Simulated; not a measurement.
## Twisted fluorographene monolayer on bilayer, 27.80° (156 atoms): geometry optimisation

How does twisted fluorographene monolayer on bilayer, 27.80° (156 atoms) relax, and what do bonds, charges and levels look like afterwards?

Main program and level: unnamed code; Kohn-Sham DFT, RPBE+D3(BJ), PAW (set soft_2), plane waves.

## (1) The starting structure

The cell holds 156 atoms: 78 C and 78 F. Cell: a = 9.374 Å, b = 9.374 Å, c = 31.440 Å, α = 90.0°, β = 90.0°, γ = 120.0°. It derives from CF (fluorographene). Fluorographene (a = 2.6 Å) under fluorographene (a = 2.6 Å), monolayer on bilayer, commensurate cell of 13 unit cells a layer, twist 27.80 deg; facing planes 2.85, 2.87 Å apart; 16 Å of vacuum; layers as built, displaced by a Gaussian of 0.01 Å. Regions: layer 1, 52 atoms (26 C and 26 F); layer 2, 52 atoms (26 C and 26 F); layer 3, 52 atoms (26 C and 26 F). Vacuum lies along c.

Limits known from the start: Only the Γ point is sampled, in a cell whose shortest periodic width is 8 Å.

## (2) Single point at the start

The forces at the start show how far the geometry lies from a minimum of this functional.

input.yaml reads:

```yaml
crystal:
  lattice:
    - [9.3744, 0.0, 0.0]
    - [-4.6872, 8.11847, 0.0]
    - [0.0, 0.0, 31.44]
  atoms:
    - { symbol: C, position: [0.12941, 0.17959, 0.31377] }
    - { symbol: C, position: [0.17756, 0.04813, 0.29796] }
    - { symbol: F, position: [0.1291, 0.17866, 0.35747] }
    - { symbol: F, position: [0.17952, 0.04968, 0.25493] }
    [... 146 atom lines left out ...]
    - { symbol: F, position: [0.97333, 0.40938, 0.74529] }
    - { symbol: F, position: [0.02504, 0.59138, 0.64213] }
    - { symbol: C, position: [0.90004, 0.64322, 0.70196] }
    - { symbol: C, position: [0.95144, 0.81948, 0.68662] }
    - { symbol: F, position: [0.89721, 0.64206, 0.74572] }
    - { symbol: F, position: [0.9498, 0.82097, 0.64236] }
kpoints:
  mp_grid: { grid: [1, 1, 1] }
hamiltonian:
  xc: rpbe
  dispersion: d3bj
scf:
  occupations: { method: fixed }
output:
  forces: true
  populations: intrinsic
  dos:
    method: { smearing: { sigma: 0.1 } }
    de: 0.1
    projected:
      site_lists:
        C: [C]
        F: [F]
        layer_1: [0, 1, 2, 3, 4, 5, 6, 7, 8, 9, 10, 11, 12, 13, 14, 15, 16, 17, 18, 19, 20, 21, 22, 23, 24, 25, 26, 27, 28, 29, 30, 31, 32, 33, 34, 35, 36, 37, 38, 39, 40, 41, 42, 43, 44, 45, 46, 47, 48, 49, 50, 51]
        layer_2: [52, 53, 54, 55, 56, 57, 58, 59, 60, 61, 62, 63, 64, 65, 66, 67, 68, 69, 70, 71, 72, 73, 74, 75, 76, 77, 78, 79, 80, 81, 82, 83, 84, 85, 86, 87, 88, 89, 90, 91, 92, 93, 94, 95, 96, 97, 98, 99, 100, 101, 102, 103]
        layer_3: [104, 105, 106, 107, 108, 109, 110, 111, 112, 113, 114, 115, 116, 117, 118, 119, 120, 121, 122, 123, 124, 125, 126, 127, 128, 129, 130, 131, 132, 133, 134, 135, 136, 137, 138, 139, 140, 141, 142, 143, 144, 145, 146, 147, 148, 149, 150, 151, 152, 153, 154, 155]
  eigenvalues: true
```

Launch:

```console
$ dft run input.yaml --threads 4 --pin off --max-ram 8192MiB --backend cpu --events-out ev --progress --plain --runs-dir out
```

The job ended after 62 s (4 threads of AMD EPYC 7R43, shared host; peak memory 3.6 GiB).

Read from the output:

- free energy: -82834.6055 eV
- free energy per atom: -530.9911 eV/atom
- SCF cycles: 9
- r.m.s. force component: 0.3992 eV/Å
- longest force: 1.627 eV/Å
- Fermi energy: -0.6023 eV
- gap (highest filled to lowest empty level): 3.04 eV

The r.m.s. force component of 0.40 eV/Å sets the starting point.

Length of the force by element:

| element | coordination | atoms | mean length of the force (eV/Å) | spread | least | most |
| --- | --- | --- | --- | --- | --- | --- |
| C | all | 78 | 0.813 | 0.307 | 0.269 | 1.63 |
| F | all | 78 | 0.393 | 0.214 | 0.0513 | 0.908 |

## (3) Relaxation

The atoms are relaxed in the fixed cell, aiming at the force tolerance of the input.

input.yaml, the sections that differ from step 2:

```yaml
output:
  forces: true
relax:
  f_tol: 0.03
  max_steps: 200
# crystal, kpoints, hamiltonian, scf: as in step 2
```

The job ended after 98 s (4 threads; peak memory 3.2 GiB).

Relaxation path:

| step | energy less that of the first step (eV) | largest force component (eV/Å) |
| --- | --- | --- |
| 1 | 0.0000 | 1.4958 |
| 2 | -0.5722 | 0.6735 |
| 3 | -0.7425 | 0.0133 |
| 4 | -0.7425 | 0.0134 |

The atoms that moved most (Å):

| atom | dx | dy | dz | length |
| --- | --- | --- | --- | --- |
| C37 | -0.019 | 0.000 | 0.040 | 0.044 |
| C74 | -0.009 | 0.022 | -0.028 | 0.037 |
| C105 | 0.001 | 0.033 | -0.012 | 0.035 |
| C154 | -0.030 | 0.009 | -0.016 | 0.035 |
| F47 | 0.030 | -0.007 | 0.012 | 0.033 |
| C98 | -0.023 | -0.009 | -0.021 | 0.032 |
| F11 | -0.005 | 0.004 | 0.031 | 0.032 |
| C2 | 0.002 | 0.024 | 0.020 | 0.032 |

The relaxation changed the energy by -4.76 meV/atom, and atoms moved by 0.02 Å r.m.s., 0.044 Å at most.

## (4) Local order after relaxation

Bonds before and after, by the cutoffs listed below:

| pair | bonds before | bonds after | mean before (Å) | mean after (Å) | spread before (Å) | spread after (Å) |
| --- | --- | --- | --- | --- | --- | --- |
| C-C | 117 | 117 | 1.578 | 1.580 | 0.015 | 0.000 |
| C-F | 78 | 78 | 1.377 | 1.375 | 0.014 | 0.000 |

Normalised to the volume that the atoms fill. Pair distribution functions g(r), in bins of 0.1 Å:

| r (Å) | total | C-C | C-F | F-F |
| --- | --- | --- | --- | --- |
| 1.25 | 0.00 | 0.00 | 0.00 | 0.00 |
| 1.35 | 3.58 | 0.00 | 7.16 | 0.00 |
| 1.45 | 0.00 | 0.00 | 0.00 | 0.00 |
| 1.55 | 4.09 | 16.40 | 0.00 | 0.00 |
| 1.65 | 0.00 | 0.00 | 0.00 | 0.00 |
| 1.75 | 0.00 | 0.00 | 0.00 | 0.00 |
| 1.85 | 0.00 | 0.00 | 0.00 | 0.00 |
| 1.95 | 0.00 | 0.00 | 0.00 | 0.00 |
| 2.05 | 0.00 | 0.00 | 0.00 | 0.00 |
| 2.15 | 0.00 | 0.00 | 0.00 | 0.00 |
| 2.25 | 0.00 | 0.00 | 0.00 | 0.00 |
| 2.35 | 3.60 | 0.00 | 7.20 | 0.00 |
| 2.45 | 0.00 | 0.00 | 0.00 | 0.00 |
| 2.55 | 3.20 | 6.17 | 0.00 | 6.65 |
| 2.65 | 2.81 | 5.84 | 0.00 | 5.39 |
| 2.75 | 0.00 | 0.00 | 0.00 | 0.00 |
| 2.85 | 0.01 | 0.00 | 0.00 | 0.04 |
| 2.95 | 4.80 | 0.00 | 9.49 | 0.23 |
| 3.05 | 1.11 | 4.44 | 0.00 | 0.00 |
| 3.15 | 0.31 | 0.00 | 0.00 | 1.25 |
| 3.25 | 0.12 | 0.00 | 0.00 | 0.50 |
| 3.35 | 0.00 | 0.00 | 0.00 | 0.00 |
| 3.45 | 0.09 | 0.00 | 0.00 | 0.35 |
| 3.55 | 2.47 | 0.00 | 3.27 | 3.34 |
| 3.65 | 0.00 | 0.00 | 0.00 | 0.00 |
| 3.75 | 0.00 | 0.00 | 0.00 | 0.00 |
| 3.85 | 0.10 | 0.00 | 0.00 | 0.42 |
| 3.95 | 0.00 | 0.00 | 0.00 | 0.00 |
| 4.05 | 1.28 | 5.01 | 0.00 | 0.12 |
| 4.15 | 0.20 | 0.00 | 0.00 | 0.80 |
| 4.25 | 0.07 | 0.00 | 0.02 | 0.23 |
| 4.35 | 2.23 | 0.00 | 4.35 | 0.22 |
| 4.45 | 0.96 | 0.00 | 0.89 | 2.07 |
| 4.55 | 1.98 | 3.97 | 0.00 | 3.97 |
| 4.65 | 0.12 | 0.00 | 0.19 | 0.10 |
| 4.75 | 1.96 | 0.00 | 3.77 | 0.28 |
| 4.85 | 0.35 | 0.00 | 0.13 | 1.14 |
| 4.95 | 0.49 | 0.00 | 0.90 | 0.17 |
| 5.05 | 0.06 | 0.00 | 0.12 | 0.00 |
| 5.15 | 1.90 | 1.58 | 0.62 | 4.79 |
| 5.25 | 0.89 | 1.42 | 0.30 | 1.54 |
| 5.35 | 1.55 | 0.00 | 3.03 | 0.15 |
| 5.45 | 0.72 | 2.76 | 0.07 | 0.00 |
| 5.55 | 0.34 | 0.00 | 0.60 | 0.14 |

Bonds by pair of elements; cutoffs follow the first minimum of g(r), held within bounds set by covalent radii, and pairs that aren't listed don't count as bonded:

| pair A-B | cutoff (Å) | bonds | mean length (Å) | spread (Å) | shortest (Å) | B about A | A about B |
| --- | --- | --- | --- | --- | --- | --- | --- |
| C-C | 1.85 | 117 | 1.58 | 0 | 1.58 | 3 | 3 |
| C-F | 1.62 | 78 | 1.38 | 0 | 1.38 | 1 | 1 |

How many atoms have how many bonded neighbours:

| element | mean | 1 | 4 |
| --- | --- | --- | --- |
| C | 4 | 0 | 78 |
| F | 1 | 78 | 0 |

Bond angles (no mean is given where the spread exceeds 20°):

| angle | count | mean (°) | spread (°) |
| --- | --- | --- | --- |
| C-C-F | 234 | 108 | 0 |
| C-C-C | 234 | 111 | 0 |

For some of the pairs, g(r) has its first main peak near 1.57 Å (C-C), 1.38 Å (C-F) and 2.60 Å (F-F). By these cutoffs all C atoms have 4 and all F atoms have 1 bonded neighbour.

## (5) Single point at the relaxed geometry

One more single point at the end of the walk gives the fuller output and checks the residual forces.

input.yaml reads:

```yaml
crystal:
  lattice:
    - [9.3744, 0.0, 0.0]
    - [-4.6872, 8.11847, 0.0]
    - [0.0, 0.0, 31.44]
  atoms:
    - { symbol: C, position: [0.12804, 0.17934, 0.31426] }
    - { symbol: C, position: [0.17931, 0.05112, 0.2986] }
    - { symbol: F, position: [0.12806, 0.17932, 0.35799] }
    - { symbol: F, position: [0.17931, 0.05118, 0.25485] }
    [... 146 atom lines left out ...]
    - { symbol: F, position: [0.97427, 0.41035, 0.74551] }
    - { symbol: F, position: [0.02551, 0.5898, 0.64236] }
    - { symbol: C, position: [0.8974, 0.64107, 0.70176] }
    - { symbol: C, position: [0.94875, 0.82056, 0.68612] }
    - { symbol: F, position: [0.89733, 0.64102, 0.74551] }
    - { symbol: F, position: [0.94867, 0.82058, 0.64238] }
kpoints:
  mp_grid: { grid: [1, 1, 1] }
hamiltonian:
  xc: rpbe
  dispersion: d3bj
scf:
  occupations: { method: fixed }
output:
  forces: true
  populations: true
  dos:
    method: { smearing: { sigma: 0.08 } }
    de: 0.1
    projected:
      site_lists:
        C: [C]
        F: [F]
        layer_1: [0, 1, 2, 3, 4, 5, 6, 7, 8, 9, 10, 11, 12, 13, 14, 15, 16, 17, 18, 19, 20, 21, 22, 23, 24, 25, 26, 27, 28, 29, 30, 31, 32, 33, 34, 35, 36, 37, 38, 39, 40, 41, 42, 43, 44, 45, 46, 47, 48, 49, 50, 51]
        layer_2: [52, 53, 54, 55, 56, 57, 58, 59, 60, 61, 62, 63, 64, 65, 66, 67, 68, 69, 70, 71, 72, 73, 74, 75, 76, 77, 78, 79, 80, 81, 82, 83, 84, 85, 86, 87, 88, 89, 90, 91, 92, 93, 94, 95, 96, 97, 98, 99, 100, 101, 102, 103]
        layer_3: [104, 105, 106, 107, 108, 109, 110, 111, 112, 113, 114, 115, 116, 117, 118, 119, 120, 121, 122, 123, 124, 125, 126, 127, 128, 129, 130, 131, 132, 133, 134, 135, 136, 137, 138, 139, 140, 141, 142, 143, 144, 145, 146, 147, 148, 149, 150, 151, 152, 153, 154, 155]
  eigenvalues: true
  write_density: true
  write_potential: true
  volumetric_format: npy
```

Elapsed: 75 s, on 4 threads; peak memory 3.5 GiB; 4.7 min of CPU time.

Read from the output:

| Quantity | Value |
| --- | --- |
| free energy | -82835.3479 eV |
| free energy per atom | -530.9958 eV/atom |
| SCF cycles | 9 |
| r.m.s. force component | 0.00482 eV/Å |
| longest force | 0.01871 eV/Å |
| Fermi energy | -0.6454 eV |
| gap (highest filled to lowest empty level) | 3.127 eV |
| potential in mid-vacuum, over the Fermi level | 7.58 eV |
| potential 4.5 Å over the upper face | 7.578 eV |
| potential 4.5 Å under the lower face | 7.58 eV |
| spilling of the projection | 0.006739 |

Löwdin charges by element (they lack the spilled electrons, 0.037 e an atom on average):

| element | coordination | atoms | mean charge (e) | spread | least | most |
| --- | --- | --- | --- | --- | --- | --- |
| C | all | 78 | 0.292 | 4.0e-4 | 0.292 | 0.293 |
| F | all | 78 | -0.218 | 4.0e-4 | -0.219 | -0.218 |

By region:

| region | atoms | mean length of the force (eV/Å) |
| --- | --- | --- |
| layer 1 | 52 | 0.008 |
| layer 2 | 52 | 0.007 |
| layer 3 | 52 | 0.007 |

Density of states as counts of states in windows of 1 eV (from the Fermi level), total and the larger projections:

| from (eV) | to (eV) | total | F p | layer 3 | layer 1 | layer 2 | C p | C s |
| --- | --- | --- | --- | --- | --- | --- | --- | --- |
| -18 | -17 | 0.0 | 0.0 | 0.0 | 0.0 | 0.0 | 0.0 | 0.0 |
| -17 | -16 | 6.0 | 0.4 | 2.0 | 2.0 | 2.0 | 0.7 | 3.6 |
| -16 | -15 | 36.0 | 2.5 | 11.8 | 11.8 | 11.8 | 10.0 | 17.1 |
| -15 | -14 | 0.0 | 0.0 | 0.0 | 0.0 | 0.0 | 0.0 | 0.0 |
| -14 | -13 | 10.4 | 1.1 | 3.4 | 3.3 | 3.6 | 3.8 | 4.5 |
| -13 | -12 | 25.6 | 2.7 | 8.5 | 8.6 | 8.3 | 9.3 | 11.0 |
| -12 | -11 | 36.0 | 5.1 | 11.9 | 11.9 | 11.9 | 20.0 | 9.1 |
| -11 | -10 | 0.0 | 0.0 | 0.0 | 0.0 | 0.0 | 0.0 | 0.0 |
| -10 | -9 | 4.2 | 2.8 | 1.4 | 1.4 | 1.2 | 0.5 | 0.2 |
| -9 | -8 | 47.9 | 27.3 | 15.5 | 15.5 | 16.4 | 10.3 | 5.3 |
| -8 | -7 | 97.9 | 42.3 | 32.5 | 32.6 | 31.9 | 47.8 | 2.7 |
| -7 | -6 | 75.4 | 48.6 | 25.1 | 25.1 | 24.8 | 23.8 | 0.5 |
| -6 | -5 | 38.6 | 16.5 | 12.7 | 12.7 | 13.0 | 21.2 | 0.6 |
| -5 | -4 | 67.0 | 56.6 | 21.9 | 22.0 | 22.8 | 8.0 | 1.8 |
| -4 | -3 | 136.4 | 125.3 | 45.5 | 45.4 | 44.6 | 6.9 | 3.1 |
| -3 | -2 | 71.2 | 54.8 | 23.5 | 23.5 | 23.5 | 12.9 | 2.8 |
| -2 | -1 | 37.3 | 23.7 | 12.4 | 12.4 | 12.3 | 13.1 | 0.3 |
| -1 | 0 | 8.0 | 3.2 | 2.6 | 2.6 | 2.7 | 4.7 | 0.0 |
| 0 | 1 | 4.0 | 1.6 | 1.4 | 1.4 | 1.3 | 2.4 | 0.0 |
| 1 | 2 | 0.0 | 0.0 | 0.0 | 0.0 | 0.0 | 0.0 | 0.0 |
| 2 | 3 | 0.1 | 0.0 | 0.0 | 0.0 | 0.0 | 0.0 | 0.0 |
| 3 | 4 | 5.9 | 1.3 | 1.9 | 1.9 | 1.9 | 3.7 | 0.1 |
| 4 | 5 | 0.0 | 0.0 | 0.0 | 0.0 | 0.0 | 0.0 | 0.0 |

The curve was stored every 0.100 eV, coarse against its broadening of 0.08 eV, so these counts are rough.

With fixed occupations the program's Fermi level is the highest filled level; weight inside the gap is the broadening of levels at its edges.

Between -26 and -18 eV lie 156 more states.

The levels nearest the highest filled one (over half full), pooled over k-points and spins:

| level less the highest filled one (eV) | occupation |
| --- | --- |
| -0.0066 | 2 |
| -0.0065 | 2 |
| -0.0025 | 2 |
| -0.0021 | 2 |
| -3.0e-4 | 2 |
| 0 | 2 |
| 3.13 | 0 |
| 3.28 | 0 |
| 3.47 | 0 |
| 5.20 | 0 |
| 5.20 | 0 |
| 5.20 | 0 |

Planar average of the electrostatic potential energy along the normal, with the Fermi level as zero, after a running mean with a triangular window 4 Å wide at its base:

| height (Å) | potential energy (eV) |
| --- | --- |
| 0.0 | 7.58 |
| 0.9 | 7.58 |
| 1.7 | 7.58 |
| 2.6 | 7.58 |
| 3.6 | 7.58 |
| 4.5 | 7.58 |
| 5.4 | 7.55 |
| 6.3 | 6.71 |
| 7.1 | 3.94 |
| 8.0 | -1.56 |
| 8.9 | -7.10 |
| 9.9 | -9.18 |
| 10.8 | -4.90 |
| 11.6 | 1.06 |
| 12.5 | 4.02 |
| 13.4 | 2.69 |
| 14.3 | -2.94 |
| 15.1 | -8.08 |
| 16.2 | -8.55 |
| 17.0 | -3.67 |
| 17.9 | 2.22 |
| 18.8 | 4.21 |
| 19.6 | 2.02 |
| 20.5 | -3.90 |
| 21.4 | -8.68 |
| 22.4 | -7.91 |
| 23.3 | -2.67 |
| 24.2 | 3.18 |
| 25.0 | 6.35 |
| 25.9 | 7.52 |
| 26.8 | 7.58 |
| 27.7 | 7.58 |
| 28.7 | 7.58 |
| 29.5 | 7.58 |
| 30.4 | 7.58 |
| 31.3 | 7.58 |

Mean Löwdin charges: C +0.29, F -0.22 e (they miss 0.67 % of the electrons, so they add up to more than the cell's charge). Charges this small depend on the projection, at times even in sign. The largest share in the top eV of filled states is C p (59 % of the projected weight), and in the lowest eV of empty states C p (64 % of the projected weight). The potential stands 7.58 eV above the highest filled level over the upper face and 7.58 eV under the lower one, a reading of the ionisation potential at this level on the run's k-points.

## (6) What came out

| Item | Value |
| --- | --- |
| energy change in the relaxation | -4.759 meV/atom |
| r.m.s. displacement | 0.02 Å |
| largest displacement | 0.044 Å |
| free energy per atom | -530.9958 eV/atom |
| r.m.s. force component | 0.00482 eV/Å |
| gap (highest filled to lowest empty level) | 3.127 eV |
| potential in mid-vacuum, over the Fermi level | 7.58 eV |
| wall time of the 3 DFT runs | 3.9 min |

In words: Relaxation lowers the energy by 4.76 meV/atom and moves atoms by 0.02 Å r.m.s.; the r.m.s. force component goes from 0.40 to 0.0048 eV/Å, and the gap from 3.04 to 3.13 eV. By the final cutoffs no bond was broken or made. The r.m.s. move is of the size of the random displacements put into the start (0.017 Å r.m.s. in three dimensions). From the first step to the last the energy fell by 0.742 eV, and the largest move was 0.044 Å (C37). The C-F bonds go from 1.377 Å (spread 0.014) to 1.375 Å (spread 0.000). With the cutoffs above, all C atoms have 4 and all F atoms have 1 bonded neighbour. The highest filled and lowest empty levels differ by 3.13 eV at Γ alone; the mesh holds the band edges only if they fold onto it, so the gap at this level can be narrower or closed, while semilocal functionals tend to narrow gaps against experiment. The potential stands 7.58 eV above the highest filled level over the upper face and 7.58 eV under the lower one, a reading of the ionisation potential at this level on the run's k-points.

[Logs are printed without paths, hosts, clocks, repeated set-up lines and the standing remarks that a program may print on its own settings, such as how far it seeks lower states.]

[Hosts, paths, dates, database ids (printed as entryN), source tags and the programs' standing remarks are cut or masked in the printed files.]
